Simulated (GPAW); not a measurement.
**Ballistic transport through a carbon nanotube (4, 4); a Li atom over a ring, cheap and dear**

Wanted: the zero-bias transmission of a carbon nanotube (4, 4); a Li atom over a ring on a ladder of levels, with run times.

Method: GPAW LCAO, PAW setups; Landauer transmission from Green's functions with principal layers (ASE), zero bias, in GPAW 26.7.0.

**1. The starting structure**

The cell holds 193 atoms: 192 C and 1 Li. Its edges and angles: a = 13.424 Å, b = 13.424 Å, c = 29.514 Å, α = 90.0°, β = 90.0°, γ = 90.0°. Regions: left lead, 80 atoms (80 C); channel, 33 atoms (32 C and 1 Li); right lead, 80 atoms (80 C). Vacuum lies along a and b. The structure is stacked along c, and the current runs across the ab planes.

**2. GPAW, szp**

The second zeta is dropped, the polarisation orbitals stay.

File run.py:

```python
import json
import numpy as np
from ase import Atoms
from ase.transport.calculators import TransportCalculator
from gpaw import GPAW, FermiDirac
from gpaw.lcao.tools import get_lcao_hamiltonian
from scipy.linalg import eigh

# The junction with lead layers at both ends, along the third cell vector
device = Atoms(
    ['C', 'C', 'C', 'C', 'C', 'C', 'C', 'C', 'C', 'C', 'C', 'C', 'C', 'C', 'C', 'C', 'C', 'C', 'C', 'C', 'C', 'C', 'C', 'C', 'C', 'C', 'C', 'C', 'C', 'C', 'C', 'C', 'C', 'C', 'C', 'C', 'C', 'C', 'C', 'C', 'C', 'C', 'C', 'C', 'C', 'C', 'C', 'C', 'C', 'C', 'C', 'C', 'C', 'C', 'C', 'C', 'C', 'C', 'C', 'C', 'C', 'C', 'C', 'C', 'C', 'C', 'C', 'C', 'C', 'C', 'C', 'C', 'C', 'C', 'C', 'C', 'C', 'C', 'C', 'C', 'C', 'C', 'C', 'C', 'C', 'C', 'C', 'C', 'C', 'C', 'C', 'C', 'C', 'Li', 'C', 'C', 'C', 'C', 'C', 'C', 'C', 'C', 'C', 'C', 'C', 'C', 'C', 'C', 'C', 'C', 'C', 'C', 'C', 'C', 'C', 'C', 'C', 'C', 'C', 'C', 'C', 'C', 'C', 'C', 'C', 'C', 'C', 'C', 'C', 'C', 'C', 'C', 'C', 'C', 'C', 'C', 'C', 'C', 'C', 'C', 'C', 'C', 'C', 'C', 'C', 'C', 'C', 'C', 'C', 'C', 'C', 'C', 'C', 'C', 'C', 'C', 'C', 'C', 'C', 'C', 'C', 'C', 'C', 'C', 'C', 'C', 'C', 'C', 'C', 'C', 'C', 'C', 'C', 'C', 'C', 'C', 'C', 'C', 'C', 'C', 'C', 'C', 'C', 'C', 'C', 'C', 'C', 'C', 'C', 'C', 'C', 'C', 'C'],
    positions=[
        [4.00000, 6.71200, 0.61488],
        [4.36334, 5.35600, 0.61488],
        [5.35600, 9.06066, 0.61488],
        [6.71200, 9.42400, 0.61488],
        [6.71200, 4.00000, 0.61488],
        [8.06800, 4.36334, 0.61488],
        [9.06066, 8.06800, 0.61488],
        [9.42400, 6.71200, 0.61488],
        [4.09241, 7.41392, 1.84463],
        [4.79433, 8.62967, 1.84463],
        [4.79433, 4.79433, 1.84463],
        [6.01008, 4.09241, 1.84463],
        [7.41392, 9.33159, 1.84463],
        [8.62967, 8.62967, 1.84463],
        [8.62967, 4.79433, 1.84463],
        [9.33159, 6.01008, 1.84463],
        [4.00000, 6.71200, 3.07439],
        [4.36334, 5.35600, 3.07439],
        [5.35600, 9.06066, 3.07439],
        [6.71200, 9.42400, 3.07439],
        [6.71200, 4.00000, 3.07439],
        [8.06800, 4.36334, 3.07439],
        [9.06066, 8.06800, 3.07439],
        [9.42400, 6.71200, 3.07439],
        [4.09241, 7.41392, 4.30415],
        [4.79433, 8.62967, 4.30415],
        [4.79433, 4.79433, 4.30415],
        [6.01008, 4.09241, 4.30415],
        [7.41392, 9.33159, 4.30415],
        [8.62967, 8.62967, 4.30415],
[... 157 atom lines left out ...]
        [4.79433, 4.79433, 28.89927],
        [6.01008, 4.09241, 28.89927],
        [7.41392, 9.33159, 28.89927],
        [8.62967, 8.62967, 28.89927],
        [8.62967, 4.79433, 28.89927],
        [9.33159, 6.01008, 28.89927]],
    cell=[[13.424, 0.0, 0.0], [0.0, 13.424, 0.0], [0.0, 0.0, 29.51415]],
    pbc=True,
    magmoms=[0.0, 0.0, 0.0, 0.0, 0.0, 0.0, 0.0, 0.0, 0.0, 0.0, 0.0, 0.0, 0.0, 0.0, 0.0, 0.0, 0.0, 0.0, 0.0, 0.0, 0.0, 0.0, 0.0, 0.0, 0.0, 0.0, 0.0, 0.0, 0.0, 0.0, 0.0, 0.0, 0.0, 0.0, 0.0, 0.0, 0.0, 0.0, 0.0, 0.0, 0.0, 0.0, 0.0, 0.0, 0.0, 0.0, 0.0, 0.0, 0.0, 0.0, 0.0, 0.0, 0.0, 0.0, 0.0, 0.0, 0.0, 0.0, 0.0, 0.0, 0.0, 0.0, 0.0, 0.0, 0.0, 0.0, 0.0, 0.0, 0.0, 0.0, 0.0, 0.0, 0.0, 0.0, 0.0, 0.0, 0.0, 0.0, 0.0, 0.0, 0.0, 0.0, 0.5, 0.0, 0.0, 0.0, 0.0, 0.0, 0.0, 0.5, 0.0, 0.0, 0.0, 0.0, 0.0, 0.5, 0.5, 0.0, 0.0, 0.0, 0.0, 0.0, 0.0, 0.0, 0.0, 0.0, 0.0, 0.0, 0.0, 0.0, 0.0, 0.0, 0.0, 0.0, 0.0, 0.0, 0.0, 0.0, 0.0, 0.0, 0.0, 0.0, 0.0, 0.0, 0.0, 0.0, 0.0, 0.0, 0.0, 0.0, 0.0, 0.0, 0.0, 0.0, 0.0, 0.0, 0.0, 0.0, 0.0, 0.0, 0.0, 0.0, 0.0, 0.0, 0.0, 0.0, 0.0, 0.0, 0.0, 0.0, 0.0, 0.0, 0.0, 0.0, 0.0, 0.0, 0.0, 0.0, 0.0, 0.0, 0.0, 0.0, 0.0, 0.0, 0.0, 0.0, 0.0, 0.0, 0.0, 0.0, 0.0, 0.0, 0.0, 0.0, 0.0, 0.0, 0.0, 0.0, 0.0, 0.0, 0.0, 0.0, 0.0, 0.0, 0.0, 0.0, 0.0, 0.0, 0.0, 0.0, 0.0, 0.0, 0.0])

# One principal layer of the lead: the first 48 atoms of the device
lead = Atoms(
    ['C', 'C', 'C', 'C', 'C', 'C', 'C', 'C', 'C', 'C', 'C', 'C', 'C', 'C', 'C', 'C', 'C', 'C', 'C', 'C', 'C', 'C', 'C', 'C', 'C', 'C', 'C', 'C', 'C', 'C', 'C', 'C', 'C', 'C', 'C', 'C', 'C', 'C', 'C', 'C', 'C', 'C', 'C', 'C', 'C', 'C', 'C', 'C'],
    positions=[
        [4.00000, 6.71200, 0.61488],
        [4.36334, 5.35600, 0.61488],
        [5.35600, 9.06066, 0.61488],
        [6.71200, 9.42400, 0.61488],
        [6.71200, 4.00000, 0.61488],
        [8.06800, 4.36334, 0.61488],
        [9.06066, 8.06800, 0.61488],
        [9.42400, 6.71200, 0.61488],
        [4.09241, 7.41392, 1.84463],
        [4.79433, 8.62967, 1.84463],
        [4.79433, 4.79433, 1.84463],
        [6.01008, 4.09241, 1.84463],
        [7.41392, 9.33159, 1.84463],
        [8.62967, 8.62967, 1.84463],
        [8.62967, 4.79433, 1.84463],
        [9.33159, 6.01008, 1.84463],
        [4.00000, 6.71200, 3.07439],
        [4.36334, 5.35600, 3.07439],
        [5.35600, 9.06066, 3.07439],
        [6.71200, 9.42400, 3.07439],
        [6.71200, 4.00000, 3.07439],
        [8.06800, 4.36334, 3.07439],
        [9.06066, 8.06800, 3.07439],
        [9.42400, 6.71200, 3.07439],
        [4.09241, 7.41392, 4.30415],
        [4.79433, 8.62967, 4.30415],
        [4.79433, 4.79433, 4.30415],
        [6.01008, 4.09241, 4.30415],
        [7.41392, 9.33159, 4.30415],
        [8.62967, 8.62967, 4.30415],
        [8.62967, 4.79433, 4.30415],
        [9.33159, 6.01008, 4.30415],
        [4.00000, 6.71200, 5.53390],
        [4.36334, 5.35600, 5.53390],
        [5.35600, 9.06066, 5.53390],
        [6.71200, 9.42400, 5.53390],
        [6.71200, 4.00000, 5.53390],
        [8.06800, 4.36334, 5.53390],
        [9.06066, 8.06800, 5.53390],
        [9.42400, 6.71200, 5.53390],
        [4.09241, 7.41392, 6.76366],
        [4.79433, 8.62967, 6.76366],
        [4.79433, 4.79433, 6.76366],
        [6.01008, 4.09241, 6.76366],
        [7.41392, 9.33159, 6.76366],
        [8.62967, 8.62967, 6.76366],
        [8.62967, 4.79433, 6.76366],
        [9.33159, 6.01008, 6.76366]],
    cell=[[13.424, 0.0, 0.0], [0.0, 13.424, 0.0], [0.0, 0.0, 7.37854]],
    pbc=True,
    magmoms=[0.0, 0.0, 0.0, 0.0, 0.0, 0.0, 0.0, 0.0, 0.0, 0.0, 0.0, 0.0, 0.0, 0.0, 0.0, 0.0, 0.0, 0.0, 0.0, 0.0, 0.0, 0.0, 0.0, 0.0, 0.0, 0.0, 0.0, 0.0, 0.0, 0.0, 0.0, 0.0, 0.0, 0.0, 0.0, 0.0, 0.0, 0.0, 0.0, 0.0, 0.0, 0.0, 0.0, 0.0, 0.0, 0.0, 0.0, 0.0])

settings = dict(mode='lcao', basis='szp(dzp)', xc='PBE', h=0.2,
                occupations=FermiDirac(0.1), maxiter=250,
                mixer=dict(beta=0.05, nmaxold=8, weight=100.0),
                convergence=dict(density=0.0001))
energies = np.arange(-2, 2 + 1e-9, 0.05)
eta = 0.0001
n1, n2 = 1, 1
# k and -k transmit alike, so half of the mesh across the current serves
mesh = [(i, j) for i in range(n1) for j in range(n2) if (i, j) <= (-i % n1, -j % n2)]
weights = np.array([1 if (i, j) == (-i % n1, -j % n2) else 2 for i, j in mesh]) / (n1 * n2)

# [... helper functions left out ...]
fermi_lead = ground_state(lead, (1, 1, 15), 'lead.txt')
fermi_device = ground_state(device, (1, 1, 3), 'device.txt')
# [... loop over the mesh left out, but for ...]
        # Shift the lead onto the potential of the device's first layer
        shift = ((H[:, 0, 0] - H0[:, 0, 0]) / S0[0, 0]).real.mean()
# [...]
kT = 8.617333e-5 * 77
bias = [0.1, 0.2, 0.5, 1.0, 1.5, 2.0]
# [... integrals and printing left out ...]
```

Run with:

```
$ OMP_NUM_THREADS=1 OPENBLAS_NUM_THREADS=1 python run.py
```

Output:

```text
basis functions: device 1732, principal layer 432
Fermi level: lead -2.5655 eV, device -2.3321 eV; lead shifted by -0.0189 eV
largest coupling past the next layer 4.11e-15 eV, largest misfit of the first layer 0.059 eV
  E-E_F (eV)   T up        T down      [channel counts left out]
    -2.000    3.3258e+00  3.3257e+00
    -1.950    2.8837e+00  2.8835e+00
    -1.900    2.3443e+00  2.3442e+00
    -1.850    2.0017e+00  2.0022e+00
    -1.800    1.3094e+00  1.3092e+00
    -1.750    9.9896e-01  9.9896e-01
    -1.700    9.9892e-01  9.9892e-01
    -1.650    1.9766e+00  1.9767e+00
    -1.600    1.9714e+00  1.9715e+00
    -1.550    1.9684e+00  1.9686e+00
    -1.500    1.9694e+00  1.9695e+00
    -1.450    1.9726e+00  1.9727e+00
    -1.400    1.9766e+00  1.9767e+00
    -1.350    1.9803e+00  1.9804e+00
    -1.300    1.9833e+00  1.9834e+00
    -1.250    1.9856e+00  1.9857e+00
[...]
1.650    6.7716e+00  6.7728e+00
     1.700    6.7934e+00  6.7945e+00
     1.750    6.8111e+00  6.8122e+00
     1.800    6.8257e+00  6.8268e+00
     1.850    6.8410e+00  6.8421e+00
     1.900    6.8497e+00  6.8507e+00
     1.950    6.8588e+00  6.8597e+00
     2.000    6.8667e+00  6.8676e+00
conductance at 77 K: 1.9966 G0 a cell; thermopower -6.22e-05 uV/K
current from the zero-bias T(E) at 0.1 V: 15.47 uA
current from the zero-bias T(E) at 0.2 V: 30.94 uA
current from the zero-bias T(E) at 0.5 V: 77.343 uA
current from the zero-bias T(E) at 1.0 V: 154.61 uA
current from the zero-bias T(E) at 1.5 V: 228.25 uA
current from the zero-bias T(E) at 2.0 V: 305.34 uA
```

Wall time 80 min (1 thread of Arm Neoverse V1, shared host); peak memory 4.9 GiB.

Numbers from this step:

```yaml
conductance: 1.997 G₀
largest_coupling_past_the_next_principal_layer: 4.11e-15 eV
largest_misfit_of_the_first_principal_layer: 0.05925 eV
shift_that_aligns_the_lead: -0.01895 eV
basis_functions_of_the_junction: 1732
basis_functions_of_a_principal_layer: 432
transmission_at_the_fermi_level_spin_up: 1.997
transmission_at_the_fermi_level_spin_down: 1.997
```

Each spin. Transmission, zone mean against energy, zero at the Fermi level:

| energy (eV) | T, spin up | T, spin down |
| --- | --- | --- |
| -2.000 | 3.33 | 3.33 |
| -1.800 | 1.31 | 1.31 |
| -1.600 | 1.97 | 1.97 |
| -1.400 | 1.98 | 1.98 |
| -1.200 | 1.99 | 1.99 |
| -1.000 | 1.99 | 1.99 |
| -0.800 | 1.99 | 1.99 |
| -0.600 | 2.00 | 2.00 |
| -0.400 | 2.00 | 2.00 |
| -0.200 | 2.00 | 2.00 |
| 0.000 | 2.00 | 2.00 |
| 0.200 | 2.00 | 2.00 |
| 0.400 | 1.99 | 1.99 |
| 0.600 | 1.96 | 1.96 |
| 0.800 | 1.86 | 1.86 |
| 1.000 | 2.42 | 2.42 |
| 1.200 | 5.65 | 5.65 |
| 1.400 | 6.51 | 6.51 |
| 1.600 | 6.74 | 6.75 |
| 1.800 | 6.83 | 6.83 |
| 2.000 | 6.87 | 6.87 |

Not self-consistent under bias; the bias window is split evenly. Current through one cell, from the zero-bias transmission against bias:

| bias (V) | current through one cell, from the zero-bias transmission (μA) |
| --- | --- |
| 0.100 | 15.5 |
| 0.200 | 30.9 |
| 0.500 | 77.3 |
| 1.000 | 155 |
| 1.500 | 228 |
| 2.000 | 305 |

Transmission of the three most open eigenchannels against energy, zero at the Fermi level:

| energy (eV) | channel 1 up | channel 2 up | channel 3 up | channel 1 down | channel 2 down | channel 3 down |
| --- | --- | --- | --- | --- | --- | --- |
| -2.000 | 0.999 | 0.759 | 0.619 | 0.999 | 0.757 | 0.621 |
| -1.800 | 0.999 | 0.103 | 0.0957 | 0.999 | 0.103 | 0.0955 |
| -1.600 | 0.999 | 0.973 | 2.3e-11 | 0.999 | 0.973 | 2.3e-11 |
| -1.400 | 0.999 | 0.978 | 0 | 0.999 | 0.978 | 0 |
| -1.200 | 0.998 | 0.989 | 0 | 0.998 | 0.989 | 0 |
| -1.000 | 0.998 | 0.993 | 0 | 0.998 | 0.993 | 0 |
| -0.800 | 0.998 | 0.996 | 0 | 0.998 | 0.996 | 0 |
| -0.600 | 0.998 | 0.997 | 0 | 0.998 | 0.997 | 0 |
| -0.400 | 0.998 | 0.998 | 0 | 0.998 | 0.998 | 0 |
| -0.200 | 0.999 | 0.998 | 0 | 0.999 | 0.998 | 0 |
| 0.000 | 0.999 | 0.998 | 0 | 0.999 | 0.998 | 0 |
| 0.200 | 0.998 | 0.998 | 0 | 0.998 | 0.998 | 0 |
| 0.400 | 0.999 | 0.995 | 1.0e-12 | 0.999 | 0.995 | 1.0e-12 |
| 0.600 | 0.998 | 0.961 | 6.0e-11 | 0.998 | 0.961 | 6.0e-11 |
| 0.800 | 0.982 | 0.881 | 4.5e-8 | 0.982 | 0.882 | 4.5e-8 |
| 1.000 | 0.974 | 0.950 | 0.492 | 0.975 | 0.950 | 0.492 |
| 1.200 | 0.999 | 0.974 | 0.970 | 0.999 | 0.974 | 0.970 |
| 1.400 | 0.999 | 0.996 | 0.995 | 0.999 | 0.996 | 0.995 |
| 1.600 | 0.999 | 0.998 | 0.997 | 0.999 | 0.998 | 0.997 |
| 1.800 | 0.999 | 0.999 | 0.998 | 0.999 | 0.999 | 0.998 |
| 2.000 | 0.999 | 0.999 | 0.999 | 0.999 | 0.999 | 0.999 |

Couplings past the next layer reach 4.1e-15 eV, small enough to drop; the matrix elements of the cell's first layer differ from the bulk lead's by up to 0.059 eV. That layer keeps its own values in the calculation, and only beyond it is the lead taken as perfect.

**3. GPAW, sz, basis sz(dzp)**

One function for each valence shell of the setup, as for a first survey of a large system.

Changes to run.py since step 2:

```diff
@@ -109,3 +109,3 @@
 
-settings = dict(mode='lcao', basis='szp(dzp)', xc='PBE', h=0.2,
+settings = dict(mode='lcao', basis='sz(dzp)', xc='PBE', h=0.2,
                 occupations=FermiDirac(0.1), maxiter=250,
```

Output:

```text
basis functions: device 769, principal layer 192
Fermi level: lead -3.4172 eV, device -3.1404 eV; lead shifted by -0.0177 eV
largest coupling past the next layer 4.71e-15 eV, largest misfit of the first layer 0.064 eV
  E-E_F (eV)   T up        T down      [channel counts left out]
    -2.000    2.7782e+00  2.7780e+00
    -1.950    2.5808e+00  2.5814e+00
    -1.900    1.8487e+00  1.8484e+00
    -1.850    1.3367e+00  1.3365e+00
    -1.800    9.9895e-01  9.9895e-01
    -1.750    1.9897e+00  1.9897e+00
    -1.700    1.9828e+00  1.9829e+00
    -1.650    1.9786e+00  1.9786e+00
    -1.600    1.9785e+00  1.9785e+00
    -1.550    1.9808e+00  1.9808e+00
    -1.500    1.9838e+00  1.9838e+00
    -1.450    1.9865e+00  1.9866e+00
    -1.400    1.9888e+00  1.9888e+00
    -1.350    1.9905e+00  1.9905e+00
    -1.300    1.9918e+00  1.9918e+00
    -1.250    1.9929e+00  1.9929e+00
[...]
1.650    6.4511e+00  6.4518e+00
     1.700    6.5411e+00  6.5417e+00
     1.750    6.6077e+00  6.6083e+00
     1.800    6.6585e+00  6.6591e+00
     1.850    6.6987e+00  6.6992e+00
     1.900    6.7314e+00  6.7319e+00
     1.950    6.7585e+00  6.7590e+00
     2.000    6.7814e+00  6.7819e+00
conductance at 77 K: 1.9957 G0 a cell; thermopower 0.007402 uV/K
current from the zero-bias T(E) at 0.1 V: 15.462 uA
current from the zero-bias T(E) at 0.2 V: 30.924 uA
current from the zero-bias T(E) at 0.5 V: 77.3 uA
current from the zero-bias T(E) at 1.0 V: 154.49 uA
current from the zero-bias T(E) at 1.5 V: 231.16 uA
current from the zero-bias T(E) at 2.0 V: 299.88 uA
```

It took 11 min on 1 thread; peak memory 2.8 GiB.

This step gave:

```yaml
conductance: 1.996 G₀
largest_coupling_past_the_next_principal_layer: 4.71e-15 eV
largest_misfit_of_the_first_principal_layer: 0.06385 eV
shift_that_aligns_the_lead: -0.01767 eV
basis_functions_of_the_junction: 769
basis_functions_of_a_principal_layer: 192
transmission_at_the_fermi_level_spin_up: 1.996
transmission_at_the_fermi_level_spin_down: 1.996
```

Each spin. The transmission, zone mean by energy, zero at the Fermi level:

| energy (eV) | T, spin up | T, spin down |
| --- | --- | --- |
| -2.00 | 2.78 | 2.78 |
| -1.90 | 1.85 | 1.85 |
| -1.80 | 0.999 | 0.999 |
| -1.70 | 1.98 | 1.98 |
| -1.55 | 1.98 | 1.98 |
| -1.45 | 1.99 | 1.99 |
| -1.35 | 1.99 | 1.99 |
| -1.25 | 1.99 | 1.99 |
| -1.15 | 1.99 | 1.99 |
| -1.05 | 2.00 | 2.00 |
| -0.90 | 2.00 | 2.00 |
| -0.80 | 2.00 | 2.00 |
| -0.70 | 2.00 | 2.00 |
| -0.60 | 2.00 | 2.00 |
| -0.50 | 2.00 | 2.00 |
| -0.40 | 2.00 | 2.00 |
| -0.25 | 2.00 | 2.00 |
| -0.15 | 2.00 | 2.00 |
| -0.05 | 2.00 | 2.00 |
| 0.00 | 2.00 | 2.00 |
| 0.05 | 2.00 | 2.00 |
| 0.15 | 1.99 | 1.99 |
| 0.25 | 1.99 | 1.99 |
| 0.40 | 1.99 | 1.99 |
| 0.50 | 1.98 | 1.98 |
| 0.60 | 1.97 | 1.97 |
| 0.70 | 1.95 | 1.95 |
| 0.80 | 1.87 | 1.87 |
| 0.90 | 1.52 | 1.52 |
| 1.05 | 1.62 | 1.62 |
| 1.15 | 1.68 | 1.67 |
| 1.25 | 1.68 | 1.68 |
| 1.35 | 1.52 | 1.52 |
| 1.45 | 5.31 | 5.31 |
| 1.55 | 6.12 | 6.12 |
| 1.70 | 6.54 | 6.54 |
| 1.80 | 6.66 | 6.66 |
| 1.90 | 6.73 | 6.73 |
| 2.00 | 6.78 | 6.78 |

Not self-consistent under bias; the bias window is split evenly. Current through one cell, from the zero-bias transmission against bias:

| bias (V) | current through one cell, from the zero-bias transmission (μA) |
| --- | --- |
| 0.100 | 15.5 |
| 0.200 | 30.9 |
| 0.500 | 77.3 |
| 1.000 | 154 |
| 1.500 | 231 |
| 2.000 | 300 |

The transmission of the three most open eigenchannels by energy, zero at the Fermi level:

| energy (eV) | channel 1 up | channel 2 up | channel 3 up | channel 1 down | channel 2 down | channel 3 down |
| --- | --- | --- | --- | --- | --- | --- |
| -2.0000 | 0.999 | 0.650 | 0.456 | 0.999 | 0.650 | 0.457 |
| -1.7500 | 0.999 | 0.991 | 1.0e-9 | 0.999 | 0.991 | 1.0e-9 |
| -1.5000 | 0.999 | 0.985 | 0 | 0.999 | 0.985 | 0 |
| -1.2500 | 0.999 | 0.994 | 0 | 0.999 | 0.994 | 0 |
| -1.0000 | 0.999 | 0.997 | 0 | 0.999 | 0.997 | 0 |
| -0.7500 | 0.999 | 0.998 | 0 | 0.999 | 0.998 | 0 |
| -0.5000 | 0.999 | 0.998 | 0 | 0.999 | 0.998 | 0 |
| -0.2500 | 0.999 | 0.998 | 0 | 0.999 | 0.998 | 0 |
| 0.0000 | 0.999 | 0.997 | 0 | 0.999 | 0.997 | 0 |
| 0.2500 | 0.999 | 0.994 | 0 | 0.999 | 0.994 | 0 |
| 0.5000 | 0.997 | 0.984 | 0 | 0.997 | 0.984 | 0 |
| 0.7500 | 0.992 | 0.929 | 1.4e-12 | 0.992 | 0.929 | 1.4e-12 |
| 1.0000 | 0.960 | 0.279 | 6.6e-10 | 0.960 | 0.279 | 6.6e-10 |
| 1.2500 | 0.860 | 0.816 | 5.4e-8 | 0.860 | 0.818 | 5.4e-8 |
| 1.5000 | 0.999 | 0.958 | 0.952 | 0.999 | 0.958 | 0.952 |
| 1.7500 | 0.999 | 0.998 | 0.997 | 0.999 | 0.998 | 0.997 |
| 2.0000 | 0.999 | 0.999 | 0.998 | 0.999 | 0.999 | 0.998 |

At the Fermi level the transmission is 2.00 (T, spin up) and 2.00 (T, spin down). The current reaches 300 μA at 2 V, close to what the ratio of current to bias at 0.1 V would give.

(Continued in part 2 of 2.)

[Logs are printed without paths, hosts, clocks, repeated set-up lines and the standing remarks that a program may print on its own settings, such as how far it seeks lower states.]

[Hosts, paths, dates, database ids (printed as entryN), source tags and the programs' standing remarks are cut or masked in the printed files.]
